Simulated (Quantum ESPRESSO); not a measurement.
## NiI2: a ladder in the smearing

Two starts of NiI2 are run at each rung of the smearing.

Method: LDA with U = 6 eV on Ni d (ortho-atomic projectors); plane waves with GBRV 1.5 LDA potentials, no spin-orbit coupling (settings of the first rung), in Quantum ESPRESSO 7.5.

The database entry behind the starting cell differs from later determinations by our own check (c about 0.7 % short), so it need not match the best structure at ambient conditions.

**1. The starting structure**

Symmetry: R-3m, No. 166, trigonal system. Conventional cell: a = 3.903 Å, b = 3.903 Å, c = 19.670 Å, α = 90.00°, β = 90.00°, γ = 120.00°. Ni has 6 I at 2.79 Å nearest. Nearest to I lie 3 Ni at 2.79 Å. Farther neighbours and most contacts between anions are not listed.

As a file:

```cif
data_structure
_symmetry_space_group_name_H-M 'R-3m:H'
_symmetry_Int_Tables_number 166
_cell_length_a 3.9030
_cell_length_b 3.9030
_cell_length_c 19.6700
_cell_angle_alpha 90.000
_cell_angle_beta 90.000
_cell_angle_gamma 120.000
_cell_volume 259.50
loop_
_atom_site_label
_atom_site_type_symbol
_atom_site_symmetry_multiplicity
_atom_site_Wyckoff_symbol
_atom_site_fract_x
_atom_site_fract_y
_atom_site_fract_z
_atom_site_occupancy
Ni1 Ni 3 a 0.00000 0.00000 0.00000 1
I1 I 6 c 0.00000 0.00000 0.25000 1
```

The cell comes from the Crystallography Open Database.

**2. Rung 1, start ferro +**

pw.in

```
&CONTROL
  calculation = 'scf'
  prefix = 'pwscf'
  outdir = './tmp'
  pseudo_dir = './pseudo'
  disk_io = 'nowf'
/
&SYSTEM
  ibrav = 0
  nat = 3
  ntyp = 2
  ecutwfc = 40
  ecutrho = 280
  nbnd = 25
  occupations = 'smearing'
  smearing = 'fd'
  degauss = 0.02204959
  nspin = 2
  starting_magnetization(1) = 0.1111
  starting_magnetization(2) = 0
/
&ELECTRONS
  conv_thr = 6d-09
  electron_maxstep = 150
  mixing_beta = 0.3
/
ATOMIC_SPECIES
Ni     58.6934 ni_lda_v1.4.uspp.F.UPF
I     126.9045 i_lda_v1.uspp.F.UPF
CELL_PARAMETERS bohr
   3.6878005322    2.1291526299   12.3903042905
  -3.6878005322    2.1291526299   12.3903042905
   0.0000000000   -4.2583052599   12.3903042905
ATOMIC_POSITIONS crystal
Ni      0.0000000000    0.0000000000    0.0000000000
I       0.2500000000    0.2500000000    0.2500000000
I       0.7500000000    0.7500000000    0.7500000000
K_POINTS automatic
6 6 6 0 0 0
HUBBARD {ortho-atomic}
U Ni-3d 6.0000
```

The run is started by

```console
$ OMP_NUM_THREADS=1 mpirun -n 4 pw.x -nk 4 -in pw.in > pw.out
```

Log:

```text
Program PWSCF v.7.5 starts

     Message from routine setup:
     using ibrav=0 with symmetry is DISCOURAGED, use correct ibrav instead

     K-points division:     npool     =       4
     Subspace diagonalization in iterative solution of the eigenvalue problem:

     bravais-lattice index     =            0
     lattice parameter (alat)  =      13.1016  a.u.
     unit-cell volume          =     583.7239 (a.u.)^3
     number of atoms/cell      =            3
     number of atomic types    =            2
     number of electrons       =        32.00
     number of Kohn-Sham states=           25
     kinetic-energy cutoff     =      40.0000  Ry
     charge density cutoff     =     280.0000  Ry
     scf convergence threshold =      6.0E-09
     mixing beta               =       0.3000
     number of iterations used =            8  plain     mixing
     Exchange-correlation= SLA  PZ   NOGX NOGC
                           (   1   1   0   0   0   0   0)
     Hubbard projectors: ortho-atomic
     Hubbard parameters of DFT+U (Dudarev formulation) in eV:
     U(Ni-3d) =  6.0000

     Internal variables: lda_plus_u =T, lda_plus_u_kind = 0

     Internal variables: orbital_resolved =F, hub_pot_fix =F, apply_U = F

     celldm(1)=  13.101634  celldm(2)=   0.000000  celldm(3)=   0.000000
     celldm(4)=   0.000000  celldm(5)=   0.000000  celldm(6)=   0.000000

     crystal axes: (cart. coord. in units of alat)
               a(1) = (   0.281476   0.162510   0.945707 )
               a(2) = (  -0.281476   0.162510   0.945707 )
               a(3) = (   0.000000  -0.325021   0.945707 )

     reciprocal axes: (cart. coord. in units 2 pi/alat)
               b(1) = (  1.776348  1.025575  0.352470 )
               b(2) = ( -1.776348  1.025575  0.352470 )
               b(3) = ( -0.000000 -2.051150  0.352470 )

     PseudoPot. # 1 for Ni read from file:
     ni_lda_v1.4.uspp.F.UPF
     Pseudo is Ultrasoft + core correction, Zval = 18.0

     PseudoPot. # 2 for I  read from file:
     i_lda_v1.uspp.F.UPF
     Pseudo is Ultrasoft + core correction, Zval =  7.0

     atomic species   valence    mass     pseudopotential
     Ni               18.00    58.69340     Ni( 1.00)
     I                 7.00   126.90450     I ( 1.00)

     Starting magnetic structure
     atomic species   magnetization
     Ni              0.111
     I               0.000

     12 Sym. Ops., with inversion, found

   Cartesian axes

     site n.     atom                  positions (alat units)
         1        Ni     tau(   1) = (   0.0000000   0.0000000   0.0000000  )
         2        I      tau(   2) = (   0.0000000  -0.0000000   0.7092801  )
         3        I      tau(   3) = (  -0.0000000  -0.0000000   2.1278403  )

     number of k points=    32  Fermi-Dirac smearing, width (Ry)=  0.0220
                       cart. coord. in units 2pi/alat
        k(    1) = (   0.0000000   0.0000000   0.0000000), wk =   0.0046296
        k(    2) = (  -0.0000000  -0.3418583   0.0587450), wk =   0.0277778
        k(    3) = (  -0.0000000  -0.6837166   0.1174900), wk =   0.0277778
        k(    4) = (   0.0000000   1.0255750  -0.1762350), wk =   0.0138889
        k(    5) = (  -0.2960580  -0.1709292   0.1174900), wk =   0.0277778
        [... 27 further k-points ...]

     Dense  grid:    46223 G-vectors     FFT dimensions: (  72,  72,  72)

     Smooth grid:    19963 G-vectors     FFT dimensions: (  54,  54,  54)

     Check: negative core charge=   -0.000003
     Generating pointlists ...
     new r_m :   0.1658 (alat units)  2.1721 (a.u.) for type    1
     new r_m :   0.1658 (alat units)  2.1721 (a.u.) for type    2

     Initial potential from superposition of free atoms

     starting charge      29.9998, renormalised to      32.0000

     STARTING HUBBARD OCCUPATIONS:

     =================== HUBBARD OCCUPATIONS ===================
     ------------------------ ATOM    1 ------------------------
     Tr[ns(  1)] (up, down, total) =   5.00000  3.00000  8.00000
     Atomic magnetic moment for atom   1 =   2.00000
     [... lines left out ...]
     Number of occupied Hubbard levels =    8.0000

     Atomic wfc used for Hubbard projectors are orthogonalized

     Starting wfcs are   21 randomized atomic wfcs +    4 random wfcs

     Self-consistent Calculation

     iteration #  1     ecut=    40.00 Ry     beta= 0.30
     Davidson diagonalization with overlap
     ethr =  1.00E-02,  avg # of iterations =  6.2

     =================== HUBBARD OCCUPATIONS ===================
     ------------------------ ATOM    1 ------------------------
     Tr[ns(  1)] (up, down, total) =   3.24429  0.51961  3.76390
     Atomic magnetic moment for atom   1 =   2.72468
     [... lines left out ...]
     Number of occupied Hubbard levels =    3.7639

     total energy              =    -463.45289442 Ry
     estimated scf accuracy    <      25.82434702 Ry

     total magnetization       =     2.97 Bohr mag/cell
     absolute magnetization    =     3.07 Bohr mag/cell

     iteration #  2     ecut=    40.00 Ry     beta= 0.30
     Davidson diagonalization with overlap
     ethr =  1.00E-02,  avg # of iterations =  3.0

     total energy              =    -471.22034144 Ry
     estimated scf accuracy    <      19.46786039 Ry

     total magnetization       =     0.11 Bohr mag/cell
     absolute magnetization    =     0.16 Bohr mag/cell

     [... further iterations left out ...]

     iteration # 23     ecut=    40.00 Ry     beta= 0.30
     Davidson diagonalization with overlap
     ethr =  4.91E-11,  avg # of iterations =  1.0

     total energy              =    -472.45563465 Ry
     estimated scf accuracy    <       0.00000001 Ry

     total magnetization       =     1.80 Bohr mag/cell
     absolute magnetization    =     1.84 Bohr mag/cell

     iteration # 24     ecut=    40.00 Ry     beta= 0.30
     Davidson diagonalization with overlap
     ethr =  4.47E-11,  avg # of iterations =  2.0

     Magnetic moment per site  (integrated on atomic sphere of radius R)
     atom   1 (R=0.166)  charge= 16.9014  magn=  1.4074
     atom   2 (R=0.166)  charge=  4.2702  magn=  0.1254
     atom   3 (R=0.166)  charge=  4.2702  magn=  0.1254

     End of self-consistent calculation

     =================== HUBBARD OCCUPATIONS ===================
     ------------------------ ATOM    1 ------------------------
     Tr[ns(  1)] (up, down, total) =   4.95765  3.55798  8.51563
     Atomic magnetic moment for atom   1 =   1.39967
     [... lines left out ...]
     Number of occupied Hubbard levels =    8.5156

     [... lines left out ...]
     the Fermi energy is     6.2257 ev

!    total energy              =    -472.45563466 Ry
     estimated scf accuracy    <          4.8E-10 Ry
     smearing contrib. (-TS)   =      -0.01972299 Ry
     internal energy E=F+TS    =    -472.43591167 Ry

     The total energy is F=E-TS. E is the sum of the following terms:
     one-electron contribution =    -378.73243484 Ry
     hartree contribution      =     200.72082850 Ry
     xc contribution           =    -129.91110091 Ry
     ewald contribution        =    -164.62508133 Ry
     Hubbard energy            =       0.11187690 Ry

     total magnetization       =     1.80 Bohr mag/cell
     absolute magnetization    =     1.84 Bohr mag/cell

     convergence has been achieved in  24 iterations

=------------------------------------------------------------------------------=
   JOB DONE.
=------------------------------------------------------------------------------=
```

The job ended after 90 s (4 MPI ranks of Intel Xeon 6975P-C (Granite Rapids), shared host; peak memory 0.64 GiB; 6 min of CPU time).

Spin moment in the atom's sphere by atom:

```tsv
atom	spin moment in the atom's sphere (μB)
Ni1	1.41
I2	0.13
I3	0.13
```

Numbers from this step:

```
magnetization : 1.795 μB
final state   : ferromagnetic
```

**3. Rung 1, start antiferro q=(0,0,1/2) +-**

The wavevector q is in fractions of the reciprocal vectors of the crystal's primitive cell, as the cells of these inputs are built from it; moments change sign between cells as cos(2π q·R).

pw.in

```
&CONTROL
  calculation = 'scf'
  prefix = 'pwscf'
  outdir = './tmp'
  pseudo_dir = './pseudo'
  disk_io = 'nowf'
/
&SYSTEM
  ibrav = 0
  nat = 6
  ntyp = 3
  ecutwfc = 40
  ecutrho = 280
  nbnd = 43
  occupations = 'smearing'
  smearing = 'fd'
  degauss = 0.02204959
  nspin = 2
  starting_magnetization(1) = 0.1111
  starting_magnetization(2) = -0.1111
  starting_magnetization(3) = 0
/
&ELECTRONS
  conv_thr = 1.2d-08
  electron_maxstep = 150
  mixing_beta = 0.3
/
ATOMIC_SPECIES
Ni1    58.6934 ni_lda_v1.4.uspp.F.UPF
Ni2    58.6934 ni_lda_v1.4.uspp.F.UPF
I     126.9045 i_lda_v1.uspp.F.UPF
CELL_PARAMETERS bohr
   3.6878005322    2.1291526299   12.3903042905
  -3.6878005322    2.1291526299   12.3903042905
   0.0000000000   -8.5166105198   24.7806085811
ATOMIC_POSITIONS crystal
Ni1     0.0000000000    0.0000000000    0.0000000000
Ni2     0.0000000000    0.0000000000    0.5000000000
I       0.2500000000    0.2500000000    0.1250000000
I       0.2500000000    0.2500000000    0.6250000000
I       0.7500000000    0.7500000000    0.3750000000
I       0.7500000000    0.7500000000    0.8750000000
K_POINTS automatic
6 6 3 0 0 0
HUBBARD {ortho-atomic}
U Ni1-3d 6.0000
U Ni2-3d 6.0000
```

Log:

```text
     [... lines left out ...]
Program PWSCF v.7.5 starts
     [... lines left out ...]
     number of atoms/cell      =            6
     [... lines left out ...]
     number of electrons       =        64.00
     number of Kohn-Sham states=           43
     kinetic-energy cutoff     =      40.0000  Ry
     charge density cutoff     =     280.0000  Ry
     scf convergence threshold =      1.2E-08
     [... lines left out ...]
      4 Sym. Ops., with inversion, found
     [... lines left out ...]
     number of k points=    34  Fermi-Dirac smearing, width (Ry)=  0.0220
     [... lines left out ...]
     iteration # 26     ecut=    40.00 Ry     beta= 0.30
     [... lines left out ...]
     Magnetic moment per site  (integrated on atomic sphere of radius R)
     atom   1 (R=0.166)  charge= 16.9016  magn=  1.4062
     atom   2 (R=0.166)  charge= 16.9016  magn= -1.4062
     atom   3 (R=0.166)  charge=  4.2697  magn=  0.0396
     atom   4 (R=0.166)  charge=  4.2697  magn= -0.0396
     atom   5 (R=0.166)  charge=  4.2697  magn= -0.0396
     atom   6 (R=0.166)  charge=  4.2697  magn=  0.0396
     [... lines left out ...]
     Tr[ns(  1)] (up, down, total) =   4.95706  3.55857  8.51563
     [... lines left out ...]
     Tr[ns(  2)] (up, down, total) =   3.55859  4.95706  8.51565
     [... lines left out ...]
     the Fermi energy is     6.2202 ev
!    total energy              =    -944.91115375 Ry
     estimated scf accuracy    <          8.9E-09 Ry
     smearing contrib. (-TS)   =      -0.03847929 Ry
     [... lines left out ...]
     total magnetization       =     0.00 Bohr mag/cell
     absolute magnetization    =     3.33 Bohr mag/cell
     convergence has been achieved in  26 iterations
```

Wall time 6.4 min (4 MPI ranks); peak memory 1.2 GiB.

Spin moment in the atom's sphere by atom:

```tsv
atom	spin moment in the atom's sphere (μB)
Ni1	1.41
Ni2	-1.41
I3	0.04
I4	-0.04
I5	-0.04
I6	0.04
```

Numbers from this step:

```
magnetization : 0 μB
final state   : antiferromagnetic
```

**4. Rung 2, start ferro +**

pw.in

```
&CONTROL
  calculation = 'scf'
  prefix = 'pwscf'
  outdir = './tmp'
  pseudo_dir = './pseudo'
  disk_io = 'nowf'
/
&SYSTEM
  ibrav = 0
  nat = 3
  ntyp = 2
  ecutwfc = 40
  ecutrho = 280
  nbnd = 25
  occupations = 'smearing'
  smearing = 'fd'
  degauss = 0.00734986
  nspin = 2
  starting_magnetization(1) = 0.1111
  starting_magnetization(2) = 0
/
&ELECTRONS
  conv_thr = 6d-09
  electron_maxstep = 150
  mixing_beta = 0.3
/
ATOMIC_SPECIES
Ni     58.6934 ni_lda_v1.4.uspp.F.UPF
I     126.9045 i_lda_v1.uspp.F.UPF
CELL_PARAMETERS bohr
   3.6878005322    2.1291526299   12.3903042905
  -3.6878005322    2.1291526299   12.3903042905
   0.0000000000   -4.2583052599   12.3903042905
ATOMIC_POSITIONS crystal
Ni      0.0000000000    0.0000000000    0.0000000000
I       0.2500000000    0.2500000000    0.2500000000
I       0.7500000000    0.7500000000    0.7500000000
K_POINTS automatic
6 6 6 0 0 0
HUBBARD {ortho-atomic}
U Ni-3d 6.0000
```

Log:

```text
     [... lines left out ...]
Program PWSCF v.7.5 starts
     [... lines left out ...]
     number of atoms/cell      =            3
     [... lines left out ...]
     number of electrons       =        32.00
     number of Kohn-Sham states=           25
     kinetic-energy cutoff     =      40.0000  Ry
     charge density cutoff     =     280.0000  Ry
     scf convergence threshold =      6.0E-09
     [... lines left out ...]
     12 Sym. Ops., with inversion, found
     [... lines left out ...]
     number of k points=    32  Fermi-Dirac smearing, width (Ry)=  0.0073
     [... lines left out ...]
     iteration # 17     ecut=    40.00 Ry     beta= 0.30
     [... lines left out ...]
     Magnetic moment per site  (integrated on atomic sphere of radius R)
     atom   1 (R=0.166)  charge= 16.8749  magn=  1.4807
     atom   2 (R=0.166)  charge=  4.2780  magn=  0.1654
     atom   3 (R=0.166)  charge=  4.2780  magn=  0.1654
     [... lines left out ...]
     Tr[ns(  1)] (up, down, total) =   4.96751  3.49752  8.46503
     [... lines left out ...]
     the Fermi energy is     6.2361 ev
!    total energy              =    -472.44984678 Ry
     estimated scf accuracy    <          2.0E-09 Ry
     smearing contrib. (-TS)   =      -0.00023128 Ry
     [... lines left out ...]
     total magnetization       =     2.00 Bohr mag/cell
     absolute magnetization    =     2.03 Bohr mag/cell
     convergence has been achieved in  17 iterations
```

The job ended after 67 s (4 MPI ranks; peak memory 0.64 GiB).

Read from the output:

| Property | Result |
| --- | --- |
| magnetization | 1.995 μB |
| final state | ferromagnetic |
| largest moment | 1.481 μB |

**5. Rung 2, start antiferro q=(0,0,1/2) +-**

pw.in

```
&CONTROL
  calculation = 'scf'
  prefix = 'pwscf'
  outdir = './tmp'
  pseudo_dir = './pseudo'
  disk_io = 'nowf'
/
&SYSTEM
  ibrav = 0
  nat = 6
  ntyp = 3
  ecutwfc = 40
  ecutrho = 280
  nbnd = 43
  occupations = 'smearing'
  smearing = 'fd'
  degauss = 0.00734986
  nspin = 2
  starting_magnetization(1) = 0.1111
  starting_magnetization(2) = -0.1111
  starting_magnetization(3) = 0
/
&ELECTRONS
  conv_thr = 1.2d-08
  electron_maxstep = 150
  mixing_beta = 0.3
/
ATOMIC_SPECIES
Ni1    58.6934 ni_lda_v1.4.uspp.F.UPF
Ni2    58.6934 ni_lda_v1.4.uspp.F.UPF
I     126.9045 i_lda_v1.uspp.F.UPF
CELL_PARAMETERS bohr
   3.6878005322    2.1291526299   12.3903042905
  -3.6878005322    2.1291526299   12.3903042905
   0.0000000000   -8.5166105198   24.7806085811
ATOMIC_POSITIONS crystal
Ni1     0.0000000000    0.0000000000    0.0000000000
Ni2     0.0000000000    0.0000000000    0.5000000000
I       0.2500000000    0.2500000000    0.1250000000
I       0.2500000000    0.2500000000    0.6250000000
I       0.7500000000    0.7500000000    0.3750000000
I       0.7500000000    0.7500000000    0.8750000000
K_POINTS automatic
6 6 3 0 0 0
HUBBARD {ortho-atomic}
U Ni1-3d 6.0000
U Ni2-3d 6.0000
```

Log:

```text
     [... lines left out ...]
Program PWSCF v.7.5 starts
     [... lines left out ...]
     number of atoms/cell      =            6
     [... lines left out ...]
     number of electrons       =        64.00
     number of Kohn-Sham states=           43
     kinetic-energy cutoff     =      40.0000  Ry
     charge density cutoff     =     280.0000  Ry
     scf convergence threshold =      1.2E-08
     [... lines left out ...]
      4 Sym. Ops., with inversion, found
     [... lines left out ...]
     number of k points=    34  Fermi-Dirac smearing, width (Ry)=  0.0073
     [... lines left out ...]
     iteration # 20     ecut=    40.00 Ry     beta= 0.30
     [... lines left out ...]
     Magnetic moment per site  (integrated on atomic sphere of radius R)
     atom   1 (R=0.166)  charge= 16.8778  magn=  1.4719
     atom   2 (R=0.166)  charge= 16.8778  magn= -1.4719
     atom   3 (R=0.166)  charge=  4.2761  magn=  0.0524
     atom   4 (R=0.166)  charge=  4.2761  magn= -0.0524
     atom   5 (R=0.166)  charge=  4.2761  magn= -0.0524
     atom   6 (R=0.166)  charge=  4.2761  magn=  0.0524
     [... lines left out ...]
     Tr[ns(  1)] (up, down, total) =   4.96583  3.50448  8.47031
     [... lines left out ...]
     Tr[ns(  2)] (up, down, total) =   3.50443  4.96583  8.47026
     [... lines left out ...]
     the Fermi energy is     6.2378 ev
!    total energy              =    -944.90047614 Ry
     estimated scf accuracy    <       0.00000001 Ry
     smearing contrib. (-TS)   =      -0.00028000 Ry
     [... lines left out ...]
     total magnetization       =    -0.00 Bohr mag/cell
     absolute magnetization    =     3.57 Bohr mag/cell
     convergence has been achieved in  20 iterations
```

Wall time 5.1 min (4 MPI ranks); peak memory 1.2 GiB.

Numbers from this step:

```yaml
magnetization: 0 μB
final_state: antiferromagnetic
largest_moment: 1.472 μB
```

(Part 1 of 3 ends here.)

[Logs and program files are shortened in this print: banners, set-up blocks, solver, clock and traceback lines can be left out without a mark of their own.]

[Logs are printed without paths, hosts, clocks, repeated set-up lines and the standing remarks that a program may print on its own settings, such as how far it seeks lower states.]

[Hosts, paths, dates, database ids (printed as entryN), source tags and the programs' standing remarks are cut or masked in the printed files.]

[Where a cell is said to come from a database of computed structures, the database is the Materials Project.]
